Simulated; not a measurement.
**Simulated STM of 1 layer of CaS on Ag(100)**

Wanted: filled- and empty-state images of 1 layer of CaS on Ag(100).

Main program and level: unnamed code; plane-wave DFT, PBE-D3(BJ), built-in PAW, in the first sound run; inputs show where later runs differ.

Report form: the programs' logs are mostly left out.

## 1. Set-up

The cell holds 10 atoms: 8 Ag, 1 S and 1 Ca. Its edges and angles: a = 4.023 Å, b = 4.023 Å, c = 25.735 Å, α = 90.0°, β = 90.0°, γ = 90.0°. Vacuum lies along c.

## 2. Relaxing the slab

The structure is relaxed first, because levels and dipoles at a surface follow the positions of the outer atoms.

Contents of input.yaml:

```yaml
crystal:
  lattice:
    - [4.02343758, 0.0, 0.0]
    - [0.0, 4.02343758, 0.0]
    - [0.0, 0.0, 25.735]
  atoms:
    - { symbol: Ag, position: [0.0, 0.5, 0.330289489] }
    - { symbol: Ag, position: [0.5, 0.0, 0.330289489] }
    - { symbol: Ag, position: [0.0, 0.0, 0.4097532543] }
    - { symbol: Ag, position: [0.5, 0.5, 0.4097532543] }
    - { symbol: Ag, position: [0.0, 0.5, 0.4892170196] }
    - { symbol: Ag, position: [0.5, 0.0, 0.4892170196] }
    - { symbol: Ag, position: [0.0, 0.0, 0.5686807849] }
    - { symbol: Ag, position: [0.5, 0.5, 0.5686807849] }
    - { symbol: S, position: [0.5, 0.5, 0.669710511] }
    - { symbol: Ca, position: [0.0, 0.0, 0.669710511] }
kpoints:
  mp_grid: { grid: [7, 7, 1] }
hamiltonian:
  xc: pbe
  dispersion: d3bj
scf:
  occupations: { method: fermi_dirac, width: 0.1 }
  convergence: { dr2_threshold: 1.0e-08 }
efield:
  axis: 3
  dipole_correction: true
  ramp_position: 0.97
  ramp_width: 0.06
relax:
  f_tol: 0.015
  max_steps: 90
  constraints: [{ sites: [0, 1, 2, 3] }]
output:
  write_potential: true
  write_density: true
  volumetric_format: npy
```

Run with:

```console
$ dft run input.yaml --threads 4 --pin off --max-ram 6144MiB --backend cpu --events-out ev --progress --plain --runs-dir out
```

It took 47 s on 4 threads of Intel Xeon Platinum 8375C at 2.90GHz (Ice Lake), shared host; peak memory 1.3 GiB.

Relaxation path:

```
step  energy less that of the first step (eV)  largest force component (eV/Å)
   1                                   0.0000                          1.4846
   2                                  -0.2539                          0.2455
   3                                  -0.2930                          0.0422
   4                                  -0.2935                          0.0100
```

The run keeps the 8 symmetry operations that it works with, so distortions that break them were not tested.

The atoms that moved most (Å):

```
atom     dx     dy      dz  length
  S9  0.000  0.000   0.377   0.377
 Ag8  0.000  0.000   0.326   0.326
Ca10  0.000  0.000   0.231   0.231
 Ag7  0.000  0.000  -0.095   0.095
 Ag5  0.000  0.000   0.035   0.035
 Ag6  0.000  0.000   0.035   0.035
```

Numbers from this step:

* energy at zero smearing: -63449.6627 eV
* work function, upper face: 3.281 eV
* work function, lower face: 4.253 eV
* dipole along the normal: 0.08689 e·Å
* step between the vacuum levels: -0.9713 eV

The relaxation took 4 steps and lowered the energy by 0.29 eV; the largest force on the free atoms ends at 0.0100 eV/Å.

The work function of the upper face is 3.28 eV.

## 3. Images and spectra

This step: plane-wave DFT, PBE-D3(BJ), built-in PAW; Tersoff-Hamann images.

In the Tersoff-Hamann model the current follows the density of the states between the Fermi level and the bias, at the tip's place. That density is a faint tail, so the mesh is dense, empty bands are added and converged tightly, and narrow windows give the spectrum.

Contents of input.yaml:

```yaml
crystal:
  lattice:
    - [4.02343758, 0.0, 0.0]
    - [0.0, 4.02343758, 0.0]
    - [0.0, 0.0, 25.735]
  atoms:
    - { symbol: Ag, position: [0.0, 0.5, 0.330289489] }
    - { symbol: Ag, position: [0.5, 0.0, 0.330289489] }
    - { symbol: Ag, position: [0.0, 0.0, 0.4097532543] }
    - { symbol: Ag, position: [0.5, 0.5, 0.4097532543] }
    - { symbol: Ag, position: [0.0, 0.5, 0.4905607797] }
    - { symbol: Ag, position: [0.5, 0.0, 0.4905607797] }
    - { symbol: Ag, position: [0.0, 0.0, 0.5649858168] }
    - { symbol: Ag, position: [0.5, 0.5, 0.5813486771] }
    - { symbol: S, position: [0.5, 0.5, 0.6843500885] }
    - { symbol: Ca, position: [0.0, 0.0, 0.6786805727] }
kpoints:
  mp_grid: { grid: [16, 16, 1] }
hamiltonian:
  xc: pbe
  dispersion: d3bj
scf:
  occupations: { method: fermi_dirac, width: 0.05 }
  convergence: { dr2_threshold: 1.0e-09 }
  n_extra_bands: 22
efield:
  axis: 3
  dipole_correction: true
  ramp_position: 0.97
  ramp_width: 0.06
output:
  band_densities:
    - { e_range: [-0.1, 0] }
    - { e_range: [-0.5, 0] }
    - { e_range: [-1.0, 0] }
    - { e_range: [0, 0.1] }
    - { e_range: [0, 0.5] }
    - { e_range: [0, 1.0] }
    - { e_range: [-2.0, -1.8] }
    - { e_range: [-1.8, -1.6] }
    - { e_range: [-1.6, -1.4] }
    - { e_range: [-1.4, -1.2] }
    - { e_range: [-1.2, -1.0] }
    - { e_range: [-1.0, -0.8] }
    - { e_range: [-0.8, -0.6] }
    - { e_range: [-0.6, -0.4] }
    - { e_range: [-0.4, -0.2] }
    - { e_range: [-0.2, 0.0] }
    - { e_range: [0.0, 0.2] }
    - { e_range: [0.2, 0.4] }
    - { e_range: [0.4, 0.6] }
    - { e_range: [0.6, 0.8] }
    - { e_range: [0.8, 1.0] }
    - { e_range: [1.0, 1.2] }
    - { e_range: [1.2, 1.4] }
    - { e_range: [1.4, 1.6] }
    - { e_range: [1.6, 1.8] }
    - { e_range: [1.8, 2.0] }
  band_residual_tolerance: 0.0001
  dos: { projected: true, e_range: [-5, 4] }
  write_potential: true
  write_density: true
  volumetric_format: npy
```

Wall time 83 s (4 threads); peak memory 2.5 GiB.

Numbers from this step:

```yaml
energy_at_zero_smearing: -63449.6450 eV
work_function_upper_face: 3.241 eV
work_function_lower_face: 4.206 eV
dipole_along_the_normal: 0.08638 e·Å
decay_constant_at_minus_0p1_v: 0.9282 Å⁻¹
decay_constant_at_minus_0p5_v: 1.046 Å⁻¹
decay_constant_at_minus_1_v: 1.085 Å⁻¹
decay_constant_at_plus_0p1_v: 0.8341 Å⁻¹
decay_constant_at_plus_0p5_v: 0.8328 Å⁻¹
decay_constant_at_plus_1_v: 0.8354 Å⁻¹
step_between_the_vacuum_levels: -0.9655 eV
```

Tip height over the top atom over a1 and a2. Constant current at the density 9.628e-06 e/Å^3, sample bias +0.1 V.

Values in Å, 12 rows by 16 columns, each cell a mean:
```
3.996 3.995 3.995 3.995 3.995 3.995 3.995 3.995 3.995 3.995 3.995 3.995 3.995 3.995 3.995 3.995
3.995 3.995 3.995 3.996 3.997 3.998 3.998 3.998 3.998 3.998 3.998 3.997 3.997 3.996 3.995 3.995
3.995 3.995 3.996 3.998 4.000 4.002 4.003 4.003 4.004 4.003 4.002 4.001 3.999 3.997 3.996 3.995
3.994 3.995 3.997 4.000 4.003 4.005 4.008 4.009 4.009 4.008 4.007 4.004 4.002 3.999 3.996 3.994
3.994 3.995 3.997 4.001 4.005 4.009 4.012 4.013 4.014 4.013 4.011 4.007 4.003 3.999 3.996 3.994
3.993 3.995 3.997 4.002 4.006 4.010 4.014 4.016 4.017 4.015 4.012 4.008 4.004 4.000 3.996 3.994
3.994 3.995 3.997 4.002 4.006 4.010 4.013 4.015 4.016 4.014 4.012 4.008 4.004 4.000 3.996 3.994
3.994 3.995 3.997 4.001 4.004 4.008 4.010 4.012 4.012 4.011 4.009 4.006 4.003 3.999 3.996 3.994
3.994 3.995 3.997 3.999 4.002 4.004 4.005 4.006 4.007 4.006 4.005 4.003 4.001 3.998 3.996 3.995
3.995 3.995 3.996 3.998 3.999 4.000 4.000 4.001 4.001 4.001 4.000 3.999 3.998 3.997 3.995 3.995
3.995 3.995 3.995 3.996 3.996 3.996 3.996 3.996 3.996 3.996 3.996 3.996 3.996 3.995 3.995 3.995
3.996 3.995 3.995 3.995 3.995 3.994 3.994 3.994 3.994 3.994 3.994 3.994 3.995 3.995 3.995 3.996
```
Columns: a1 from 0 to 0.963; rows upwards: a2 from 0 to 0.963.

Tip height over the top atom over a1 and a2. Constant current at the density 3.929e-05 e/Å^3, sample bias +0.5 V.

Ten even steps from '0' (3.990 Å) to '9' (4.025 Å):
```
000000000000000000000000000
000000000000000000000000000
000000001111111111110000000
000000111122222222111100000
000001112233333333221110000
000011123334444443332111000
000011233445555554433211000
000112334556666665543321100
000112345567777776554321100
000123345677888877654332100
000123456778899887765432100
000123456788999988765432100
000123456789999998765432100
000123456789999998765432100
000123456788999988765432100
000123456778899887765432100
000123345677888877654332100
000112345567777776554321100
000112334556666665543321100
000011233445555554433211000
000011123334444443332111000
000001112233333333221110000
000000111122222222111100000
000000001111111111110000000
000000000000000000000000000
000000000000000000000000000
000000000000000000000000000
```
Columns: a1 from 0 to 0.963; rows upwards: a2 from 0 to 0.963.

Tip height over the top atom over a1 and a2. Constant current at the density 5.041e-06 e/Å^3, sample bias -0.5 V.

Ten even steps from '0' (3.73 Å) to '9' (4.21 Å):
```
000011223344444444332211000
000112233444455444433221100
001112334445555554443321110
111122344555566555544322111
112223445566666666554432221
222334455667777776655443322
223344556677777777665544332
333445567778888887776554433
334455667788888888776655443
444456677889999998877665444
444556778899999999887765544
444556778899999999887765544
445566778899999999887766554
445566778899999999887766554
444556778899999999887765544
444556778899999999887765544
444456677889999998877665444
334455667788888888776655443
333445567778888887776554433
223344556677777777665544332
222334455667777776655443322
112223445566666666554432221
111122344555566555544322111
001112334445555554443321110
000112233444455444433221100
000011223344444444332211000
000011223344444444332211000
```
Columns: a1 from 0 to 0.963; rows upwards: a2 from 0 to 0.963.

Tip height over the top atom over a1 and a2. Constant current at the density 2.392e-04 e/Å^3, sample bias -1 V.

Ten even steps from '_' (2.08 Å) to '@' (2.86 Å):
```
________________......::::::::::::......______________
______________....::::::--------::::::....____________
__________....::::--------====--------::::....________
________....::::--========++++========--::::....______
______....::----====++++++****++++++====----::....____
______..::----==++++****************++++==----::..____
____..::::--==++****################****++==--::::..__
......::--==++****####%%%%%%%%%%%%####****++==--::....
....::--====++**####%%%%%%%%%%%%%%%%####**++====--::..
....::--==++**####%%%%@@@@@@@@@@@@%%%%####**++==--::..
..::::--==++**##%%%%@@@@@@@@@@@@@@@@%%%%##**++==--::::
::::----==++**##%%%%@@@@@@@@@@@@@@@@%%%%##**++==----::
::::--==++****##%%%%@@@@@@@@@@@@@@@@%%%%##****++==--::
::::--==++****##%%%%@@@@@@@@@@@@@@@@%%%%##****++==--::
::::----==++**##%%%%@@@@@@@@@@@@@@@@%%%%##**++==----::
..::::--==++**##%%%%@@@@@@@@@@@@@@@@%%%%##**++==--::::
....::--==++**####%%%%@@@@@@@@@@@@%%%%####**++==--::..
....::--====++**####%%%%%%%%%%%%%%%%####**++====--::..
......::--==++****####%%%%%%%%%%%%####****++==--::....
____..::::--==++****################****++==--::::..__
______..::----==++++****************++++==----::..____
______....::----====++++++****++++++====----::....____
________....::::--========++++========--::::....______
__________....::::--------====--------::::....________
______________....::::::--------::::::....____________
________________......::::::::::::......______________
________________........::::::::........______________
```
Columns: a1 from 0 to 0.963; rows upwards: a2 from 0 to 0.963.

Density over a1 and a2. Constant height 4 Å over the top atom, sample bias +0.5 V.

Ten even steps from '0' (3.86 × 1e-5 e/Å³) to '9' (4.10 × 1e-5 e/Å³):
```
000000000000000000000000000
000000000000000000000000000
000000001111111111110000000
000000111122222222111100000
000001112223333332221110000
000011122334444443322111000
000011233445555554433211000
000112234556666665543221100
000112345566777766554321100
000122345677888877654322100
000123456678899887665432100
000123456788999988765432100
000123456789999998765432100
000123456789999998765432100
000123456788999988765432100
000123456678899887665432100
000122345677888877654322100
000112345566777766554321100
000112234556666665543221100
000011233445555554433211000
000011122334444443322111000
000001112223333332221110000
000000111122222222111100000
000000001111111111110000000
000000000000000000000000000
000000000000000000000000000
000000000000000000000000000
```
Columns: a1 from 0 to 0.963; rows upwards: a2 from 0 to 0.963.

Table of local density of states 4 A over the top atom by energy, zero at the Fermi level; values in e/(Å³ eV):

```csv
energy (eV),mean over the cell,over S (atom 9),over Ca (atom 10)
-1.90,1.6e-5,3.0e-5,8.0e-6
-1.70,1.7e-5,2.5e-5,1.2e-5
-1.50,1.7e-5,2.3e-5,1.3e-5
-1.30,2.0e-5,3.0e-5,1.3e-5
-1.10,7.0e-6,1.1e-5,4.2e-6
-0.90,1.7e-5,2.7e-5,9.8e-6
-0.70,6.2e-6,1.0e-5,3.5e-6
-0.50,4.7e-6,8.6e-6,2.2e-6
-0.30,9.2e-6,1.7e-5,4.0e-6
-0.10,1.3e-5,1.8e-5,9.5e-6
-0.05,1.7e-5,2.2e-5,1.5e-5
0.05,9.6e-5,9.9e-5,9.6e-5
0.10,7.2e-5,7.6e-5,7.1e-5
0.30,8.7e-5,9.0e-5,8.5e-5
0.50,9.0e-5,9.7e-5,8.7e-5
0.70,8.3e-5,9.3e-5,7.8e-5
0.90,4.7e-5,5.2e-5,4.5e-5
1.10,9.7e-5,9.8e-5,1.0e-4
1.30,2.8e-4,2.7e-4,2.9e-4
1.50,3.8e-4,3.6e-4,4.0e-4
1.70,4.6e-4,4.2e-4,5.0e-4
1.90,5.2e-4,4.7e-4,6.1e-4
```

States from -0.5 to 0 eV. The planar mean of the window's density by height over the top atom:

| height over the top atom (Å) | planar mean of the window's density (e/Å³) |
| --- | --- |
| 1.50 | 7.8e-4 |
| 1.75 | 4.9e-4 |
| 2.00 | 3.0e-4 |
| 2.25 | 1.8e-4 |
| 2.50 | 1.1e-4 |
| 2.75 | 6.7e-5 |
| 3.00 | 4.0e-5 |
| 3.25 | 2.4e-5 |
| 3.50 | 1.4e-5 |
| 3.75 | 8.5e-6 |
| 4.00 | 5.0e-6 |
| 4.25 | 3.0e-6 |
| 4.50 | 1.8e-6 |
| 4.75 | 1.0e-6 |
| 5.00 | 6.1e-7 |
| 5.25 | 3.6e-7 |
| 5.50 | 2.1e-7 |
| 5.75 | 1.3e-7 |
| 6.00 | 7.6e-8 |
| 6.25 | 4.5e-8 |
| 6.50 | 2.7e-8 |
| 6.75 | 1.6e-8 |

Projected DOS per atom over height of the atomic layer and energy from the Fermi level. Layers: Ag2 Ag2 Ag2 Ag2 CaS from below.

Ten even steps from '_' (0.05 states/eV) to '@' (4.25 states/eV), each cell a mean:
```
__________
__________
__________
__________
__________
__________
__________
__________
__________
__________
__________
__________
__________
__________
________..
______..--
::::::::::
@@%%##==..
@@++%%##..
@@==**@@..
%%****@@..
++****##__
```
Columns: height of the atomic layer (Å) from 8.5 to 17.5 (not evenly spaced); rows upwards: energy from the Fermi level (eV) from -4.97 to 3.92.

Band density in the ca plane at fractional y = 0.000, with atoms of Ag and Ca within 0.2 Å of it.

Ten steps, logarithmic in the rise over the least value, from '0' (0.00 × 1e-2 Å⁻³) to '9' (1.16 × 1e-2 Å⁻³), each cell a mean:
```
44797566665348866766445553110000000000000000
54565666665545656665333332100000000000000000
54555665566555666654211111100000000000000000
44445555776555666543100111100000000000000000
44445556997455665543100111100000000000000000
44444556997455555542100111100000000000000000
44445555886555665543100111100000000000000000
54455555666555666554200111100000000000000000
54555666666555666664322221100000000000000000
44676566665446766765444442110000000000000000
45898667665358976776445663210000000000000000
```
Columns run along c (16.0 Å, from fractional 0.37 to 0.99 of the cell), rows up along a (4.0 Å). Atoms in or near the plane, at fractional coordinates: Ag at (0.41, 0.00), Ag at (0.49, 0.50), Ag at (0.56, 0.00), Ca at (0.68, 0.00).

Band density in the ca plane at fractional y = 0.000, with atoms of Ag and Ca within 0.2 Å of it.

Ten steps, logarithmic in the rise over the least value, from '0' (0.000 Å⁻³) to '9' (0.055 Å⁻³), each cell a mean:
```
45797566654347866765444553100000000000000000
44566666555445656665333222100000000000000000
54555665555555666654211111000000000000000000
44555555776555665543100111000000000000000000
44455556997555555432100111100000000000000000
44455557997455555432000111100000000000000000
44455556886555555542100111100000000000000000
54555655665555666543101111000000000000000000
54555666555445666654222111100000000000000000
44786666655346766665344442100000000000000000
45898666654258976766445663100000000000000000
```
Columns run along c (16.0 Å, from fractional 0.37 to 0.99 of the cell), rows up along a (4.0 Å). Atoms in or near the plane, at fractional coordinates: Ag at (0.41, 0.00), Ag at (0.49, 0.50), Ag at (0.56, 0.00), Ca at (0.68, 0.00).

Band density in the ca plane at fractional y = 0.000, with atoms of Ag and Ca within 0.2 Å of it.

Ten steps, logarithmic in the rise over the least value, from '0' (0.00 Å⁻³) to '9' (0.11 Å⁻³), each cell a mean:
```
55444798666554336885666534454210000000000000
55544566655554445666665423222110000000000000
55544455555555545566654211111100000000000000
66544445555676545555543200011100000000000000
88754445555898645555442100011100000000000000
89754445555898645555432100011100000000000000
77644445555887545555543100011100000000000000
55544455555555545566553200111100000000000000
55544555555555445566654312211100000000000000
55544687665554435765665434343210000000000000
55444899666554337985666534564210000000000000
```
Columns run along c (16.0 Å, from fractional 0.32 to 0.94 of the cell), rows up along a (4.0 Å). Atoms in or near the plane, at fractional coordinates: Ag at (0.33, 0.50), Ag at (0.41, 0.00), Ag at (0.49, 0.50), Ag at (0.56, 0.00), Ca at (0.68, 0.00).

By hand: a state at energy E under a flat barrier decays with κ = 0.512 √(barrier in eV) Å⁻¹. For the window at +0.1 V the mean barrier is 3.24 − (+0.05) = 3.19 eV, so κ = 0.92 Å⁻¹ for states at the zone centre; the fit gives 0.83 Å⁻¹. It is smaller, as where the barrier has not reached its full height so near the surface.

Over the biases and setpoints the corrugation runs from 0.023 to 0.78 Å.

## 4. A changed input

A run with a changed input: it repeats the earlier run that gave the images with kpoints.mp_grid.grid from [16, 16, 1] to [4, 4, 1]; its output block differs too.

input.yaml, the sections that differ from step 3:

```yaml
kpoints:
  mp_grid: { grid: [4, 4, 1] }
output:
  band_densities: [{ e_range: [-0.5, 0] }, { e_range: [0, 0.5] }]
  write_potential: true
  write_density: true
  volumetric_format: npy
# crystal, hamiltonian, scf, efield: as in step 3
```

Run time: 11 s. Hardware: 4 threads; peak memory 1.1 GiB; 34 s of CPU time.

| quantity | this run | earlier run | difference |
| --- | --- | --- | --- |
| work function, upper face (eV) | 3.292 | 3.241 | 0.051 |
| work function, lower face (eV) | 4.172 | 4.206 | -0.034 |
| dipole along the normal (e·Å) | 0.07877 | 0.08638 | -0.0076 |
| decay constant at -0.5 V (Å⁻¹) | 0.8579 | 1.046 | -0.19 |
| corrugation at -0.5 V, setpoint from 2.5 Å (Å) | 0.03918 | 0.7751 | -0.74 |
| decay constant at +0.5 V (Å⁻¹) | 1.089 | 0.8328 | 0.26 |
| corrugation at +0.5 V, setpoint from 2.5 Å (Å) | 0.9099 | 0.1878 | 0.72 |

What moves beyond 0.01 in its unit (for the dipole 0.5 % and 5e-5 e·Å, for corrugations under 0.1 Å a tenth of their size): corrugation at -0.5 V, setpoint from 2.5 Å (-0.736 Å), corrugation at +0.5 V, setpoint from 2.5 Å (+0.722 Å), decay constant at +0.5 V (+0.256 Å⁻¹), decay constant at -0.5 V (-0.189 Å⁻¹) and dipole along the normal (-0.00761 e·Å), among others.

The change shows in the results, which are not taken further.

(Part 1 of 2 ends here.)

[Logs are printed without paths, hosts, clocks, repeated set-up lines and the standing remarks that a program may print on its own settings, such as how far it seeks lower states.]

[Hosts, paths, dates, database ids (printed as entryN), source tags and the programs' standing remarks are cut or masked in the printed files.]
